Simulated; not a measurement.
# Pb(100) / 2 layers MgS / Pb(100) under bias, part 2 of 2

Aim: the current through Pb(100) / 2 layers MgS / Pb(100) against voltage, with the density solved under bias.

unnamed code; plane-wave DFT, PBE+D3(BJ), PAW files; relaxation of a short slab with its lowest layers held; PAW set soft_1 (the session's first sound run).

So far. Step 2 (Relaxing the junction's middle): The largest force component on a free atom ends at 0.027 eV/Å, under the tolerance of 0.03, after 10 steps.

### 3. Current against voltage

Bulk layers are now laid under and over the relaxed middle, so that the leads repeat exactly. The density is solved on a 6×6 mesh with one point along the slab's normal, since vacuum closes the cell; the transmission takes a finer 16×16 mesh, because tunnelling weighs small parts of the zone. The current is taken at 300 K, and the energy step of 0.036 eV resolves that Fermi function; the density is filled with the wider smearing of 0.1 eV, which the coarser mesh needs. The outer part of each lead acts as a reservoir.

This step: plane-wave DFT, PBE, PAW files; density and current solved under bias between two reservoirs (Landauer), middle relaxed in a short slab, bulk layers laid on; PAW set soft_1.

System of this step: Pb(100) / 2 layers MgS / Pb(100). The cell holds 25 atoms: 21 Pb, 2 S and 2 Mg. Cell: a = 3.501 Å, b = 3.501 Å, c = 70.831 Å, α = 90.0°, β = 90.0°, γ = 90.0°. It derives from MgS and Pb. Regions: left lead, 11 atoms (11 Pb); barrier, 4 atoms (2 S and 2 Mg); right lead, 10 atoms (10 Pb). Vacuum lies along c.

input.yaml reads:

```yaml
crystal:
  lattice:
    - [3.5007442523, 0.0, 0.0]
    - [0.0, 3.5007442523, 0.0]
    - [0.0, 0.0, 70.830639758]
  atoms:
    - { symbol: Pb, position: [0.0, 0.0, 0.0988272875] }
    - { symbol: Pb, position: [0.5, 0.5, 0.13377544] }
    - { symbol: Pb, position: [0.0, 0.0, 0.1687235925] }
    - { symbol: Pb, position: [0.5, 0.5, 0.203671745] }
    - { symbol: Pb, position: [0.0, 0.0, 0.2386198975] }
    - { symbol: Pb, position: [0.5, 0.5, 0.27356805] }
    - { symbol: Pb, position: [0.0, 0.0, 0.3085162025] }
    - { symbol: Pb, position: [0.5, 0.5, 0.343464355] }
    - { symbol: Pb, position: [0.0, 0.0, 0.3784125075] }
    - { symbol: Pb, position: [0.5, 0.5, 0.4153549082] }
    - { symbol: Pb, position: [0.0, 0.0, 0.4499610876] }
    - { symbol: S, position: [0.0, 0.0, 0.4984311082] }
    - { symbol: Mg, position: [0.5, 0.5, 0.5019515904] }
    - { symbol: S, position: [0.5, 0.5, 0.5383576854] }
    - { symbol: Mg, position: [0.0, 0.0, 0.5348502093] }
    - { symbol: Pb, position: [0.5, 0.5, 0.5869587777] }
    - { symbol: Pb, position: [0.0, 0.0, 0.6215874925] }
    - { symbol: Pb, position: [0.5, 0.5, 0.656535645] }
    - { symbol: Pb, position: [0.0, 0.0, 0.6914837975] }
    - { symbol: Pb, position: [0.5, 0.5, 0.72643195] }
    - { symbol: Pb, position: [0.0, 0.0, 0.7613801025] }
    - { symbol: Pb, position: [0.5, 0.5, 0.796328255] }
    - { symbol: Pb, position: [0.0, 0.0, 0.8312764075] }
    - { symbol: Pb, position: [0.5, 0.5, 0.86622456] }
    - { symbol: Pb, position: [0.0, 0.0, 0.9011727125] }
kpoints:
  mp_grid: { grid: [6, 6, 1] }
hamiltonian:
  xc: pbe
  pseudopotentials: { kind: paw, paw: { folder: soft_1 } }
scf:
  occupations: { method: fermi_dirac, width: 0.1 }
  max_iter: 80
output:
  current_voltage:
    leads: [[3, 5], [20, 22]]
    bias: [0.25, 0.5, 1.0]
    kmesh: [16, 16]
    de: 0.036
    electrode_ends: [10, 15]
  write_potential: true
  write_density: true
  volumetric_format: npy
  elf: true
```

Command:

```console
$ dft run input.yaml --threads 4 --pin off --max-ram 15360MiB --backend cpu --events-out ev --progress --plain --runs-dir out
```

Numbers of over 12 decimals in the logs are rounded to 6 here.

Output:

```text
[...]
Crystal: 25 atoms, lattice volume = 868.044 Å³
Basis set: ecut = 420 eV, 16913 PW (Γ)
Bands: 196, of which v1, the nominal top of the filled ones, is band 163 counted from 1 (162 counted from 0)
Symmetry: 8 space group operations
[...]
k-points: 10 of 36
[...]
SCF iter  10: F=-255740.794344 eV  HF=-255740.794344 eV  |F-HF|=2.91e-9  |Δ(HF+E_count)|=  8.44e-10  Δρ=1.32e-6  dr2=2.08e-8  ethr=3.07e-11  ⟨swp⟩=11.2  Hψ=7971  notcnv=0
SCF 1 converged in 10 iterations: F = -255740.794344 eV  dr2 = 2.08e-8
[...]
bias +0 V, iteration  1: dr2 2.07e-2 eV, mean Fermi level 8.2863 eV
bias +0 V, iteration  2: dr2 1.13e-3 eV, mean Fermi level 8.2882 eV
bias +0 V, iteration  3: dr2 1.83e-4 eV, mean Fermi level 8.2879 eV
bias +0 V, iteration  4: dr2 1.49e-5 eV, mean Fermi level 8.2884 eV
bias +0 V, iteration  5: dr2 6.91e-6 eV, mean Fermi level 8.2884 eV
bias +0 V, iteration  6: dr2 7.65e-7 eV, mean Fermi level 8.2885 eV
bias +0 V, iteration  7: dr2 1.01e-7 eV, mean Fermi level 8.2885 eV
bias +0 V, iteration  8: dr2 4.77e-9 eV, mean Fermi level 8.2885 eV
bias +0.25 V, iteration  1: dr2 5.91e1 eV, mean Fermi level 8.2762 eV
bias +0.25 V, iteration  2: dr2 8.32e0 eV, mean Fermi level 8.2812 eV
bias +0.25 V, iteration  3: dr2 7.33e-2 eV, mean Fermi level 8.2842 eV
bias +0.25 V, iteration  4: dr2 4.22e-4 eV, mean Fermi level 8.2844 eV
bias +0.25 V, iteration  5: dr2 2.66e-5 eV, mean Fermi level 8.2843 eV
bias +0.25 V, iteration  6: dr2 1.32e-5 eV, mean Fermi level 8.2842 eV
bias +0.25 V, iteration  7: dr2 1.08e-6 eV, mean Fermi level 8.2842 eV
bias +0.25 V, iteration  8: dr2 1.23e-7 eV, mean Fermi level 8.2842 eV
bias +0.25 V, iteration  9: dr2 1.85e-8 eV, mean Fermi level 8.2842 eV
bias +0.5 V, iteration  1: dr2 1.99e-4 eV, mean Fermi level 8.2805 eV
bias +0.5 V, iteration  2: dr2 8.83e-5 eV, mean Fermi level 8.2788 eV
bias +0.5 V, iteration  3: dr2 5.27e-6 eV, mean Fermi level 8.2790 eV
bias +0.5 V, iteration  4: dr2 3.90e-7 eV, mean Fermi level 8.2787 eV
bias +0.5 V, iteration  5: dr2 5.02e-8 eV, mean Fermi level 8.2788 eV
bias +1 V, iteration  1: dr2 1.50e-3 eV, mean Fermi level 8.2703 eV
bias +1 V, iteration  2: dr2 1.74e-3 eV, mean Fermi level 8.2664 eV
bias +1 V, iteration  3: dr2 2.76e-5 eV, mean Fermi level 8.2672 eV
bias +1 V, iteration  4: dr2 2.42e-6 eV, mean Fermi level 8.2668 eV
bias +1 V, iteration  5: dr2 3.09e-6 eV, mean Fermi level 8.2668 eV
bias +1 V, iteration  6: dr2 5.91e-7 eV, mean Fermi level 8.2667 eV
bias +1 V, iteration  7: dr2 2.03e-7 eV, mean Fermi level 8.2667 eV
bias +1 V, iteration  8: dr2 2.11e-8 eV, mean Fermi level 8.2667 eV
transmission: 226 of 2205 steps passed
transmission: 441 of 2205 steps passed
[...]
transmission: 2205 of 2205 steps passed
[...]
SCF converged after 10 iterations
Free energy (F): -255740.794344 eV
[...]
Internal energy: -255740.266565 eV  (E = F + TS)
E sigma→0 (E₀):  -255740.530454 eV
Entropy (-TS):   -0.527780 eV (-21.111 meV/atom)
Fermi energy:    8.285111 eV
[...]
--- Band table (eV; the first three rows and the last of 10) ---
  k-point 0: bands = [... 159 lower, 10.5147, 10.5147, 10.5175, 10.5175, 10.5570, 10.8266, 10.8266, 10.8742, ... 29 higher]
  k-point 1: bands = [... 159 lower, 9.1478, 9.2638, 9.5706, 9.6523, 9.9501, 10.0779, 10.3737, 10.6054, ... 29 higher]
  k-point 2: bands = [... 159 lower, 7.5115, 7.5777, 7.9306, 8.0443, 8.3577, 8.4756, 8.9760, 8.9925, ... 29 higher]
  k-point 9: bands = [... 159 lower, 6.3189, 6.5944, 6.5944, 6.9089, 6.9089, 7.2632, 7.2632, 7.5779, ... 29 higher]
--- Current–voltage curve ---
  leads      : [3, 5] from 7.00 to 26.80 and [20, 22] from 44.03 to 63.83 Å, reservoirs outside 19.60 and 51.23
  electrodes : end at 31.87 and 41.57 Å
  density    : 250 bands, filled at a thermal energy of 1.000e-1 eV; current at 300 K
  bias (V)   current (A)   every other point   every other energy   edges, levels   drop (V)   electrons moved   misfit (meV)   iterations
        +0      0.0000e0            0.0000e0             0.0000e0        0.0000e0     +0.000            0.00e0           41.9   8
     +0.25     4.0674e-7           4.3005e-7            4.0698e-7      1.0434e-10     +0.247           4.09e-3           44.1   9
      +0.5     7.8179e-7           8.2226e-7            7.8191e-7      1.2840e-10     +0.494           8.33e-3           46.4   5
        +1     1.5353e-6           1.4829e-6            1.5348e-6       1.0360e-9     +0.987           1.69e-2           50.1   8
  At 0 V the conductance is 1.6517e-6 S, 1.3478e13 S/m².
```

The job ended after 27 min (4 threads of Arm Neoverse V1, shared host; peak memory 5.2 GiB; 1.6 h of CPU time).

Reading the cycles: dr2 is the Hartree energy of the density residual (eV), the measure of convergence; HF is the Harris–Foulkes estimate of the energy, which meets the free energy F at convergence.

Numbers from this step:

| Item | Value |
| --- | --- |
| free energy | -255740.7943 eV |
| energy at zero smearing | -255740.5305 eV |
| Fermi energy | 8.285 eV |
| conductance at 0 V | 1.35e13 S/m² |
| conductance at 0 V per cell | 0.02132 G₀ |
| current at 0.25 V | 4.07e-7 A |
| voltage drop at 0.25 V | 0.2469 V |
| current at 0.5 V | 7.82e-7 A |
| voltage drop at 0.5 V | 0.4936 V |
| current at 1 V | 1.54e-6 A |
| voltage drop at 1 V | 0.9870 V |
| cell area | 12.26 Å² |
| I/V at the lowest positive bias, per cell | 0.02100 G₀ |

Cell area 12.255 Å². The current through one cell, I by bias:

```tsv
bias (V)	current through one cell, I (μA)
0.000	0
0.250	0.407
0.500	0.782
1.000	1.54
```

Curves for up to five of the biases; the window between the two Fermi levels is ±V/2. Table of transmission per spin, zone mean by energy, zero at the mean Fermi level; read off at these points:

```tsv
energy (eV)	0 V	0.25 V	0.5 V	1 V
-0.792	-	-	-	0.0209
-0.720	-	-	-	0.0201
-0.648	-	-	-	0.0193
-0.540	-	-	0.0214	0.0199
-0.468	-	-	0.0208	0.0197
-0.396	-	0.0199	0.0188	0.0196
-0.324	-	0.0190	0.0194	0.0194
-0.252	0.0197	0.0193	0.0188	0.0188
-0.144	0.0203	0.0199	0.0187	0.0186
-0.072	0.0208	0.0208	0.0197	0.0180
0.000	0.0213	0.0210	0.0196	0.0171
0.072	0.0219	0.0213	0.0211	0.0164
0.144	0.0226	0.0228	0.0213	0.0181
0.252	0.0246	0.0233	0.0218	0.0202
0.324	-	0.0243	0.0227	0.0219
0.396	-	0.0251	0.0254	0.0230
0.468	-	-	0.0268	0.0250
0.540	-	-	0.0290	0.0288
0.648	-	-	-	0.0363
0.720	-	-	-	0.0523
0.792	-	-	-	0.0580
```

Open channels of the leads at 0 V, zone mean against energy, zero at the Fermi level:

```tsv
energy (eV)	channels left	channels right
-0.288	1.50	1.50
-0.252	1.48	1.53
-0.216	1.53	1.53
-0.180	1.53	1.53
-0.144	1.46	1.53
-0.108	1.53	1.53
-0.072	1.53	1.53
-0.036	1.53	1.53
0.000	1.56	1.56
0.036	1.56	1.53
0.072	1.53	1.53
0.108	1.53	1.53
0.144	1.53	1.62
0.180	1.65	1.65
0.216	1.64	1.64
0.252	1.64	1.57
0.288	1.61	1.61
```

Hartree potential energy less that at 0 V, planar mean against z:

```tsv
z (Å)	0.25 V (eV)	0.5 V (eV)	1 V (eV)
0.0	-0.00853	-0.0106	-0.0108
2.5	0.0518	0.108	0.222
5.0	0.109	0.218	0.437
7.5	0.121	0.241	0.480
10.0	0.120	0.239	0.476
12.5	0.121	0.240	0.479
15.0	0.121	0.240	0.478
17.5	0.120	0.239	0.475
20.0	0.120	0.239	0.475
22.5	0.120	0.239	0.476
25.0	0.120	0.240	0.477
27.5	0.119	0.237	0.472
30.0	0.120	0.238	0.474
32.5	0.124	0.247	0.492
35.0	0.0291	0.0598	0.123
37.5	-0.0256	-0.0493	-0.0947
40.0	-0.103	-0.205	-0.407
42.5	-0.131	-0.264	-0.530
45.0	-0.127	-0.255	-0.513
47.5	-0.129	-0.259	-0.521
50.0	-0.128	-0.257	-0.516
52.5	-0.125	-0.251	-0.504
55.0	-0.126	-0.254	-0.509
57.5	-0.130	-0.261	-0.524
60.0	-0.129	-0.260	-0.524
62.5	-0.127	-0.258	-0.524
65.0	-0.128	-0.256	-0.511
67.5	-0.0883	-0.169	-0.324
70.0	-0.0287	-0.0502	-0.0889
```

ELF in the ca plane at fractional y = 0.000, with atoms of Pb and S and Mg within 0.2 Å of it. It is the smooth field of the valence electrons, not physical close to the nuclei.

Ten even steps from '0' (0.01) to '9' (0.85), each cell a mean:
```
44200343211122342004531599317982132310000011
34434443111122344345421389999972012100000111
23444432111222234444420258998631000000000122
22333221112222223333210012343200011110000122
22222221112222222222210001111100011110000122
23333322111222233344310135776410001110000122
34444432111122334454420379999851000000000112
34312443211122343124431499768982033200000111
44100343211122341003531598105982221310000011
```
Columns run along c (16.0 Å, from fractional 0.36 to 0.59 of the cell), rows up along a (3.5 Å). Atoms in or near the plane, at fractional coordinates: Pb at (0.38, 0.00), Pb at (0.45, 0.00), S at (0.50, 0.00), Mg at (0.53, 0.00).

Electrostatic potential energy in the ca plane at fractional y = 0.000, with atoms of Pb and S and Mg within 0.2 Å of it. With pseudopotentials it is smooth inside the atoms' cores, unlike the true potential.

Values in eV, 5 rows by 16 columns, each cell a mean:
```
-30   2   7 -25  -6  -7 -25   5  11  11  10 -10 -31  -4  11  10
 -1   9  11   5   8   7   5   9  11  10  10   7  -2   8  10  10
  9  11  11   9   9   9   9  11  11  10  10  10   8  10   9  10
-11   8  10  -1   6   5  -1   8  11  11  10   3 -13   5  10  10
-31   0   5 -29 -10 -11 -31   4  11  11  10 -13 -31  -7  11  10
```
Columns run along c (16.0 Å, from fractional 0.45 to 0.68 of the cell; values clipped at the 3rd and 97th percentile), rows up along a (3.5 Å). Atoms in or near the plane, at fractional coordinates: Pb at (0.45, 0.00), S at (0.50, 0.00), Mg at (0.53, 0.00), Pb at (0.62, 0.00).

Valence density in the ca plane at fractional y = 0.000, with atoms of Pb and S and Mg within 0.2 Å of it. It is the smooth field of the valence electrons, not physical close to the nuclei.

Ten steps, logarithmic in the rise over the least value, from '0' (0 e/Å³) to '9' (24 e/Å³), each cell a mean:
```
14676521000000146765210123323311288610000000
12455310000000124543100012333210023100000000
01222110000000012221000001221100000000000000
00011000000000000110000000010000000000000000
00000000000000000000000000000000000000000000
00111100000000001111000001111000000000000000
11333210000000113332100012232110001000000000
13566421000000135664200023333210156400000000
14677531000000246775310123213321399720000000
```
Columns run along c (16.0 Å, from fractional 0.36 to 0.59 of the cell), rows up along a (3.5 Å). Atoms in or near the plane, at fractional coordinates: Pb at (0.38, 0.00), Pb at (0.45, 0.00), S at (0.50, 0.00), Mg at (0.53, 0.00).

The biased cycles converged, and the potential of a lead differs from one period to the next by at most 50 meV, more than the few hundredths of an eV wanted.

By hand: at 1 V the transmission averages 0.0196 per spin between −V/2 and V/2, so I ≈ G0 T V = 7.748×10⁻⁵ S × 0.0196 × 1 V = 1.5e-6 A, against 1.5e-6 A from the program's sum.

### 4. Slope of the curve

This step: plane-wave DFT, PBE, PAW files; density and current solved under bias between two reservoirs (Landauer), differences of the sweep; PAW set soft_1.

The dI/dV by differences by bias:

```tsv
bias (V)	dI/dV by differences (G0 a cell)
0.125	0.0210
0.375	0.0194
0.750	0.0195
```

### 5. What came out

```json
{"conductance at 0 V": "1.3e13 S/m²", "current density at 0.25 V": "3.32e12 A/m²", "current density at 0.5 V": "6.38e12 A/m²", "current density at 1 V": "1.25e13 A/m²", "voltage drop at 1 V": "0.987 V"}
```

The junction passes 1.3e13 A/m² at 1 V and has a conductance of 1.3e13 S/m² at 0 V. With 0.021 G0 per surface cell the junction is in the tunnelling regime. 98.7 % of the bias falls between the cuts in the two leads at 1 V, the rest at the reservoirs. I/V changes by a factor of 0.94 from 0.25 to 1 V: the curve is close to ohmic. The leads' potential fails to repeat by up to 50 meV, more than the few hundredths of an eV wanted. On every other k-point the current differs by up to 5.7 % (at 0.25 V), a sign, though no proof, that the mesh serves. A semilocal functional makes the barrier's gap too small, which is expected to leave the current too high. Spin-orbit coupling is left out, which matters for Pb. The MgS is strained by -4.8 % in plane.

[Logs are printed without paths, hosts, clocks, repeated set-up lines and the standing remarks that a program may print on its own settings, such as how far it seeks lower states.]

[Hosts, paths, dates, database ids (printed as entryN), source tags and the programs' standing remarks are cut or masked in the printed files.]
